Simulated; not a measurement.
# Pulling apart: 1-atom Ag bridge, between Ag (111) faces with pyramids, part 3 of 7

When does the contact break, and what does it conduct before?

DFT PBE, plane waves, PAW; relaxation of a junction, electrodes held but for their tips (the session's first sound run).

So far, conductance of the junction (G₀): step 3 (the open system, displacement 0 Å) 0.915.

### Step 5. Transmission between the leads, displacement 0.3 Å

This step: DFT PBE, plane waves, PAW; transmission of a junction between electrodes.

The transmission is computed for this geometry in the same way.

input.yaml reads:

```yaml
crystal:
  lattice:
    - [8.8034794258, 0.0, 0.0]
    - [4.4017397129, 7.6240368244, 0.0]
    - [0.0, 0.0, 26.8106797033]
  atoms:
    - { symbol: Ag, position: [0.722222222, 0.722222222, 0.0] }
    - { symbol: Ag, position: [0.722222222, 0.055555556, 0.0] }
    - { symbol: Ag, position: [0.722222222, 0.388888889, 0.0] }
    - { symbol: Ag, position: [0.055555556, 0.722222222, 0.0] }
    - { symbol: Ag, position: [0.055555556, 0.055555556, 0.0] }
    - { symbol: Ag, position: [0.055555556, 0.388888889, 0.0] }
    - { symbol: Ag, position: [0.388888889, 0.722222222, 0.0] }
    - { symbol: Ag, position: [0.388888889, 0.055555556, 0.0] }
    - { symbol: Ag, position: [0.388888889, 0.388888889, 0.0] }
    - { symbol: Ag, position: [0.833333334, 0.833333333, 0.089367507] }
    - { symbol: Ag, position: [0.833333333, 0.166666667, 0.089367507] }
    - { symbol: Ag, position: [0.833333333, 0.5, 0.089367507] }
    - { symbol: Ag, position: [0.166666667, 0.833333333, 0.089367507] }
    - { symbol: Ag, position: [0.166666667, 0.166666667, 0.089367507] }
    - { symbol: Ag, position: [0.166666667, 0.5, 0.089367507] }
    - { symbol: Ag, position: [0.5, 0.833333333, 0.089367507] }
    - { symbol: Ag, position: [0.5, 0.166666667, 0.089367507] }
    - { symbol: Ag, position: [0.5, 0.5, 0.089367507] }
    - { symbol: Ag, position: [0.944444444, 0.944444444, 0.178735015] }
    - { symbol: Ag, position: [0.944444444, 0.277777778, 0.178735015] }
    - { symbol: Ag, position: [0.944444444, 0.611111111, 0.178735015] }
    - { symbol: Ag, position: [0.277777778, 0.944444444, 0.178735015] }
    - { symbol: Ag, position: [0.277777778, 0.277777778, 0.178735015] }
    - { symbol: Ag, position: [0.277777778, 0.611111111, 0.178735015] }
    - { symbol: Ag, position: [0.611111112, 0.944444444, 0.178735015] }
    - { symbol: Ag, position: [0.611111111, 0.277777778, 0.178735015] }
    - { symbol: Ag, position: [0.611111111, 0.611111111, 0.178735015] }
    - { symbol: Ag, position: [0.39190913, 0.3919179849, 0.2644150777] }
    - { symbol: Ag, position: [0.7162173769, 0.3918873255, 0.2644194447] }
    - { symbol: Ag, position: [0.3918941159, 0.7161948447, 0.2644171176] }
    - { symbol: Ag, position: [0.5004548971, 0.5000030558, 0.3516118743] }
    - { symbol: Ag, position: [0.5065962575, 0.4999991759, 0.4550736086] }
    - { symbol: Ag, position: [0.5006260346, 0.4999966167, 0.5590434778] }
    - { symbol: Ag, position: [0.6081282046, 0.608099384, 0.6462134866] }
    - { symbol: Ag, position: [0.2839306568, 0.6080488138, 0.6462088627] }
    - { symbol: Ag, position: [0.6081026189, 0.2838517417, 0.6462112801] }
    - { symbol: Ag, position: [0.388888889, 0.388888889, 0.731897478] }
    - { symbol: Ag, position: [0.388888889, 0.722222222, 0.731897478] }
    - { symbol: Ag, position: [0.388888889, 0.055555556, 0.731897478] }
    - { symbol: Ag, position: [0.722222222, 0.388888889, 0.731897478] }
    - { symbol: Ag, position: [0.722222222, 0.722222222, 0.731897478] }
    - { symbol: Ag, position: [0.722222222, 0.055555556, 0.731897478] }
    - { symbol: Ag, position: [0.055555556, 0.388888889, 0.731897478] }
    - { symbol: Ag, position: [0.055555556, 0.722222222, 0.731897478] }
    - { symbol: Ag, position: [0.055555556, 0.055555556, 0.731897478] }
    - { symbol: Ag, position: [0.5, 0.5, 0.821264985] }
    - { symbol: Ag, position: [0.5, 0.833333333, 0.821264985] }
    - { symbol: Ag, position: [0.5, 0.166666667, 0.821264985] }
    - { symbol: Ag, position: [0.833333333, 0.5, 0.821264985] }
    - { symbol: Ag, position: [0.833333334, 0.833333333, 0.821264985] }
    - { symbol: Ag, position: [0.833333333, 0.166666667, 0.821264985] }
    - { symbol: Ag, position: [0.166666667, 0.5, 0.821264985] }
    - { symbol: Ag, position: [0.166666667, 0.833333333, 0.821264985] }
    - { symbol: Ag, position: [0.166666667, 0.166666667, 0.821264985] }
    - { symbol: Ag, position: [0.611111111, 0.611111111, 0.910632493] }
    - { symbol: Ag, position: [0.611111112, 0.944444444, 0.910632493] }
    - { symbol: Ag, position: [0.611111111, 0.277777778, 0.910632493] }
    - { symbol: Ag, position: [0.944444444, 0.611111111, 0.910632493] }
    - { symbol: Ag, position: [0.944444444, 0.944444444, 0.910632493] }
    - { symbol: Ag, position: [0.944444444, 0.277777778, 0.910632493] }
    - { symbol: Ag, position: [0.277777778, 0.611111111, 0.910632493] }
    - { symbol: Ag, position: [0.277777778, 0.944444444, 0.910632493] }
    - { symbol: Ag, position: [0.277777778, 0.277777778, 0.910632493] }
kpoints:
  mp_grid: { grid: [4, 4, 1] }
scf:
  occupations: { method: fermi_dirac, width: 0.1 }
hamiltonian:
  xc: pbe
output:
  transmission:
    leads: [[54, 0]]
    e_range: [-0.42, 0.42]
    de: 0.035
    kmesh: [4, 4]
  write_potential: true
  write_density: true
  volumetric_format: npy
```

Launch:

```
> dft run input.yaml --threads 16 --pin off --max-ram 61440MiB --backend cuda --events-out ev --progress --plain --runs-dir out --max-vram 78GiB
```

Numbers of over 12 decimals in the logs are rounded to 6 here.

The program printed:

```text
[...]
Crystal: 63 atoms, lattice volume = 1799.481 Å³
Basis set: ecut = 420 eV, 35195 PW (Γ)
Bands: 719, of which v1, the nominal top of the filled ones, is band 599 counted from 1 (598 counted from 0)
Symmetry: 1 space group operations
[...]
k-points: 10 of 16 (time reversal used)
[...]
SCF iter   1: F=—  HF=-478194.127910 eV  |F-HF|=—  |Δ(HF+E_count)|=         —  Δρ=1.90e-3  dr2=1.19e0  ethr=1.77e-3  ⟨swp⟩=5.3  Hψ=24842  notcnv=0  defer=836
[...]
SCF iter   9: F=-478194.058195 eV  HF=-478194.058195 eV  |F-HF|=2.39e-9  |Δ(HF+E_count)|=   4.47e-8  Δρ=6.97e-7  dr2=8.65e-9  ethr=8.35e-12  ⟨swp⟩=3.0  Hψ=18029  notcnv=0
SCF 1 converged in 9 iterations: F = -478194.058195 eV  dr2 = 8.65e-9
[...]
transmission: 43 of 340 steps passed
transmission: 80 of 340 steps passed
[...]
transmission: 340 of 340 steps passed
[...]
SCF converged after 9 iterations
[...]
--- Transmission ---
  basis      : 583 plane waves across, 34 finite elements along
  points     : 10, standing for a mesh of 4 x 4
  on the GPU : 10 of these points
[...]
filled         : 5.1 meV over the level at which it is neutral
    channels       : 7.687500e0 a spin
[...]
junction   : crystal 0 to crystal 0, -0.50 to 23.91 Å
    transmission   : 9.138707e-1 a spin
[...]
resistance     : 8.3578e-3 Ω µm² beyond half of each lead's own
```

Wall time 2 min (1 × NVIDIA GB200 with 16 threads of Arm Neoverse V2, shared host); peak memory 9.7 GiB.

Numbers from this step:

```yaml
energy_at_zero_smearing: -478193.7144 eV
transmission_at_the_energy_nearest_the_fermi_level_one_spin: 0.9139
step_of_the_lead_s_hamiltonian: 30.2 meV
conductance_of_the_junction: 0.9132 G₀
```

Table of transmission, one spin by energy, zero at the Fermi level:

energy (eV), transmission, one spin and a bar from the least value:
```
   -0.420      0.988 ##############################
   -0.385      0.983 #############################
   -0.350      0.973 ############################
   -0.315      0.972 ############################
   -0.245      0.970 ############################
   -0.210      0.921 ######################
   -0.175      0.914 #####################
   -0.140      0.912 #####################
   -0.105      0.912 #####################
   -0.070      0.913 #####################
   -0.035      0.913 #####################
    0.000      0.914 #####################
    0.035      0.914 #####################
    0.070      0.914 #####################
    0.105      0.912 #####################
    0.140      0.909 #####################
    0.175      0.902 ####################
    0.210      0.883 #################
    0.245      0.827 ###########
    0.315      0.739 
    0.350      0.789 ######
    0.385      0.848 #############
    0.420      0.905 ####################
```

The conductance is 0.913 G₀. The conductance is 1.00 times that of the last run that gave one. The lead's Hamiltonian steps by 30.2 meV, which the program calls too much for a lead. The largest term of the program's error estimate is 42 %, from the k-mesh.

### Step 6. Relaxation of the scattering region, displacement 0.6 Å

This step: DFT PBE, plane waves, PAW; relaxation of a junction, electrodes held but for their tips.

The electrodes are moved to a displacement of 0.6 Å, starting from the last relaxed geometry, with the added length put in thirds behind each tip atom and into one gap between the tips; the free atoms then relax.

The cell differs from the one that the last finished run ended in (c 26.811 → 27.111 Å).

input.yaml reads:

```yaml
crystal:
  lattice:
    - [8.8034794258, 0.0, 0.0]
    - [4.4017397129, 7.6240368244, 0.0]
    - [0.0, 0.0, 27.1106797033]
  atoms:
    - { symbol: Ag, position: [0.722222222, 0.722222222, 0.0] }
    - { symbol: Ag, position: [0.722222222, 0.055555556, 0.0] }
    - { symbol: Ag, position: [0.722222222, 0.388888889, 0.0] }
    - { symbol: Ag, position: [0.055555556, 0.722222222, 0.0] }
    - { symbol: Ag, position: [0.055555556, 0.055555556, 0.0] }
    - { symbol: Ag, position: [0.055555556, 0.388888889, 0.0] }
    - { symbol: Ag, position: [0.388888889, 0.722222222, 0.0] }
    - { symbol: Ag, position: [0.388888889, 0.055555556, 0.0] }
    - { symbol: Ag, position: [0.388888889, 0.388888889, 0.0] }
    - { symbol: Ag, position: [0.833333334, 0.833333333, 0.088378589] }
    - { symbol: Ag, position: [0.833333333, 0.166666667, 0.088378589] }
    - { symbol: Ag, position: [0.833333333, 0.5, 0.088378589] }
    - { symbol: Ag, position: [0.166666667, 0.833333333, 0.088378589] }
    - { symbol: Ag, position: [0.166666667, 0.166666667, 0.088378589] }
    - { symbol: Ag, position: [0.166666667, 0.5, 0.088378589] }
    - { symbol: Ag, position: [0.5, 0.833333333, 0.088378589] }
    - { symbol: Ag, position: [0.5, 0.166666667, 0.088378589] }
    - { symbol: Ag, position: [0.5, 0.5, 0.088378589] }
    - { symbol: Ag, position: [0.944444444, 0.944444444, 0.176757178] }
    - { symbol: Ag, position: [0.944444444, 0.277777778, 0.176757178] }
    - { symbol: Ag, position: [0.944444444, 0.611111111, 0.176757178] }
    - { symbol: Ag, position: [0.277777778, 0.944444444, 0.176757178] }
    - { symbol: Ag, position: [0.277777778, 0.277777778, 0.176757178] }
    - { symbol: Ag, position: [0.277777778, 0.611111111, 0.176757178] }
    - { symbol: Ag, position: [0.611111112, 0.944444444, 0.176757178] }
    - { symbol: Ag, position: [0.611111111, 0.277777778, 0.176757178] }
    - { symbol: Ag, position: [0.611111111, 0.611111111, 0.176757178] }
    - { symbol: Ag, position: [0.39190913, 0.391917985, 0.261489127] }
    - { symbol: Ag, position: [0.716217377, 0.391887325, 0.261493445] }
    - { symbol: Ag, position: [0.391894116, 0.716194845, 0.261491144] }
    - { symbol: Ag, position: [0.500454897, 0.500003056, 0.351409609] }
    - { symbol: Ag, position: [0.506596258, 0.499999176, 0.453726461] }
    - { symbol: Ag, position: [0.500626035, 0.499996617, 0.560234409] }
    - { symbol: Ag, position: [0.608128205, 0.608099384, 0.6501284] }
    - { symbol: Ag, position: [0.283930657, 0.608048814, 0.650123827] }
    - { symbol: Ag, position: [0.608102619, 0.283851742, 0.650126218] }
    - { symbol: Ag, position: [0.388888889, 0.388888889, 0.734864233] }
    - { symbol: Ag, position: [0.388888889, 0.722222222, 0.734864233] }
    - { symbol: Ag, position: [0.388888889, 0.055555556, 0.734864233] }
    - { symbol: Ag, position: [0.722222222, 0.388888889, 0.734864233] }
    - { symbol: Ag, position: [0.722222222, 0.722222222, 0.734864233] }
    - { symbol: Ag, position: [0.722222222, 0.055555556, 0.734864233] }
    - { symbol: Ag, position: [0.055555556, 0.388888889, 0.734864233] }
    - { symbol: Ag, position: [0.055555556, 0.722222222, 0.734864233] }
    - { symbol: Ag, position: [0.055555556, 0.055555556, 0.734864233] }
    - { symbol: Ag, position: [0.5, 0.5, 0.823242822] }
    - { symbol: Ag, position: [0.5, 0.833333333, 0.823242822] }
    - { symbol: Ag, position: [0.5, 0.166666667, 0.823242822] }
    - { symbol: Ag, position: [0.833333333, 0.5, 0.823242822] }
    - { symbol: Ag, position: [0.833333334, 0.833333333, 0.823242822] }
    - { symbol: Ag, position: [0.833333333, 0.166666667, 0.823242822] }
    - { symbol: Ag, position: [0.166666667, 0.5, 0.823242822] }
    - { symbol: Ag, position: [0.166666667, 0.833333333, 0.823242822] }
    - { symbol: Ag, position: [0.166666667, 0.166666667, 0.823242822] }
    - { symbol: Ag, position: [0.611111111, 0.611111111, 0.911621411] }
    - { symbol: Ag, position: [0.611111112, 0.944444444, 0.911621411] }
    - { symbol: Ag, position: [0.611111111, 0.277777778, 0.911621411] }
    - { symbol: Ag, position: [0.944444444, 0.611111111, 0.911621411] }
    - { symbol: Ag, position: [0.944444444, 0.944444444, 0.911621411] }
    - { symbol: Ag, position: [0.944444444, 0.277777778, 0.911621411] }
    - { symbol: Ag, position: [0.277777778, 0.611111111, 0.911621411] }
    - { symbol: Ag, position: [0.277777778, 0.944444444, 0.911621411] }
    - { symbol: Ag, position: [0.277777778, 0.277777778, 0.911621411] }
kpoints:
  mp_grid: { grid: [2, 2, 1] }
scf:
  occupations: { method: fermi_dirac, width: 0.1 }
hamiltonian:
  xc: pbe
relax:
  constraints:
    - { sites: [0, 1, 2, 3, 4, 5, 6, 7, 8, 9, 10, 11, 12, 13, 14, 15, 16, 17, 18, 19, 20, 21, 22, 23, 24, 25, 26, 36, 37, 38, 39, 40, 41, 42, 43, 44, 45, 46, 47, 48, 49, 50, 51, 52, 53, 54, 55, 56, 57, 58, 59, 60, 61, 62] }
  f_tol: 0.05
  max_steps: 45
```

The program printed:

```text
[...]
Crystal: 63 atoms, lattice volume = 1819.616 Å³
Basis set: ecut = 420 eV, 35605 PW (Γ), exchange–correlation on 120×120×384 points (8 copies of the dense FFT grid, shifted against one another)
Bands: 719, of which v1, the nominal top of the filled ones, is band 599 counted from 1 (598 counted from 0)
Symmetry: 1 space group operations
[...]
k-points: 4
[...]
- { symbol: Ag, position: [0.055556, 0.722222, 0.0] }
    - { symbol: Ag, position: [0.055556, 0.055555556, 0.0] }
    - { symbol: Ag, position: [0.055556, 0.388888889, 0.0] }
    - { symbol: Ag, position: [0.388889, 0.722222, 0.0] }
    - { symbol: Ag, position: [0.388888889, 0.055555556, 0.0] }
[...]
- { symbol: Ag, position: [0.944444, 0.277777778, 0.911621411] }
    - { symbol: Ag, position: [0.277778, 0.611111111, 0.911621411] }
    - { symbol: Ag, position: [0.277778, 0.944444444, 0.911621411] }
    - { symbol: Ag, position: [0.277778, 0.277777778, 0.911621411] }
[key lines of the parts left out:]
SCF converged after 7 iterations
```

It took 3.9 s on 1 × NVIDIA GB200 with 16 threads; peak memory 1.6 GiB.

Step by step:

| step | energy less that of the first step (eV) | largest force component (eV/Å) |
| --- | --- | --- |
| 1 | 0.0000 | 0.2535 |
| 2 | -0.0127 | 0.1116 |
| 3 | -0.0152 | 0.0360 |

The atoms that moved most (Å):

| atom | dx | dy | dz | length |
| --- | --- | --- | --- | --- |
| Ag32 | -0.040 | 0.000 | 0.041 | 0.057 |
| Ag33 | -0.001 | 0.000 | 0.030 | 0.030 |
| Ag31 | -0.001 | 0.000 | -0.029 | 0.029 |
| Ag28 | 0.008 | 0.004 | 0.016 | 0.018 |
| Ag30 | 0.000 | -0.009 | 0.016 | 0.018 |
| Ag34 | -0.008 | -0.005 | -0.016 | 0.018 |
| Ag36 | 0.000 | 0.009 | -0.016 | 0.018 |
| Ag29 | -0.008 | 0.004 | 0.016 | 0.018 |

The largest force component on a free atom ends at 0.036 eV/Å, under the limit of 0.05. The apex atoms end 5.72 Å apart, and their nearest bridge atoms lie at 2.84 Å (Ag–Ag) and 2.88 Å (Ag–Ag).

### Step 7. Transmission between the leads, displacement 0.6 Å

This step: DFT PBE, plane waves, PAW; transmission of a junction between electrodes.

The transmission is computed for this geometry in the same way.

Changes to input.yaml since step 6:

```diff
@@ -33,11 +33,11 @@
     - { symbol: Ag, position: [0.611111111, 0.611111111, 0.176757178] }
-    - { symbol: Ag, position: [0.39190913, 0.391917985, 0.261489127] }
-    - { symbol: Ag, position: [0.716217377, 0.391887325, 0.261493445] }
-    - { symbol: Ag, position: [0.391894116, 0.716194845, 0.261491144] }
-    - { symbol: Ag, position: [0.500454897, 0.500003056, 0.351409609] }
-    - { symbol: Ag, position: [0.506596258, 0.499999176, 0.453726461] }
-    - { symbol: Ag, position: [0.500626035, 0.499996617, 0.560234409] }
-    - { symbol: Ag, position: [0.608128205, 0.608099384, 0.6501284] }
-    - { symbol: Ag, position: [0.283930657, 0.608048814, 0.650123827] }
-    - { symbol: Ag, position: [0.608102619, 0.283851742, 0.650126218] }
+    - { symbol: Ag, position: [0.3925095612, 0.3924909706, 0.262085966] }
+    - { symbol: Ag, position: [0.7150645753, 0.3924769033, 0.2620861035] }
+    - { symbol: Ag, position: [0.3925024742, 0.7150319543, 0.2620860794] }
+    - { symbol: Ag, position: [0.5003272578, 0.500000574, 0.3503296947] }
+    - { symbol: Ag, position: [0.5020250022, 0.4999990526, 0.4552354646] }
+    - { symbol: Ag, position: [0.500470368, 0.4999985717, 0.5613571908] }
+    - { symbol: Ag, position: [0.6075547983, 0.6075087177, 0.6495339602] }
+    - { symbol: Ag, position: [0.2850791526, 0.6074835925, 0.6495310991] }
+    - { symbol: Ag, position: [0.6075423208, 0.2850077762, 0.6495324485] }
     - { symbol: Ag, position: [0.388888889, 0.388888889, 0.734864233] }
@@ -70,3 +70,3 @@
 kpoints:
-  mp_grid: { grid: [2, 2, 1] }
+  mp_grid: { grid: [4, 4, 1] }
 scf:
@@ -75,6 +75,10 @@
   xc: pbe
-relax:
-  constraints:
-    - { sites: [0, 1, 2, 3, 4, 5, 6, 7, 8, 9, 10, 11, 12, 13, 14, 15, 16, 17, 18, 19, 20, 21, 22, 23, 24, 25, 26, 36, 37, 38, 39, 40, 41, 42, 43, 44, 45, 46, 47, 48, 49, 50, 51, 52, 53, 54, 55, 56, 57, 58, 59, 60, 61, 62] }
-  f_tol: 0.05
-  max_steps: 45
+output:
+  transmission:
+    leads: [[54, 0]]
+    e_range: [-0.42, 0.42]
+    de: 0.035
+    kmesh: [4, 4]
+  write_potential: true
+  write_density: true
+  volumetric_format: npy
```

The program printed:

```text
[...]
Crystal: 63 atoms, lattice volume = 1819.616 Å³
Basis set: ecut = 420 eV, 35605 PW (Γ)
Bands: 719, of which v1, the nominal top of the filled ones, is band 599 counted from 1 (598 counted from 0)
Symmetry: 1 space group operations
[...]
k-points: 10 of 16 (time reversal used)
[...]
transmission: 340 of 340 steps passed
[...]
SCF converged after 9 iterations
[...]
--- Transmission ---
  basis      : 583 plane waves across, 34 finite elements along
  points     : 10, standing for a mesh of 4 x 4
  on the GPU : 10 of these points
[...]
filled         : 5.4 meV over the level at which it is neutral
    channels       : 7.687500e0 a spin
[...]
junction   : crystal 0 to crystal 0, -0.50 to 24.21 Å
    transmission   : 9.116201e-1 a spin
[...]
resistance     : 8.3817e-3 Ω µm² beyond half of each lead's own
```

It took 2.1 min on 1 × NVIDIA GB200 with 16 threads; peak memory 9.7 GiB.

The conductance is 0.911 G₀. The conductance is 1.00 times that of the last run that gave one. The lead's Hamiltonian steps by 29.9 meV, which the program calls too much for a lead. The largest term of the program's error estimate is 42 %, from the k-mesh.

(Continued in part 4 of 7.)

[Logs are printed without paths, hosts, clocks, repeated set-up lines and the standing remarks that a program may print on its own settings, such as how far it seeks lower states.]

[Hosts, paths, dates, database ids (printed as entryN), source tags and the programs' standing remarks are cut or masked in the printed files.]
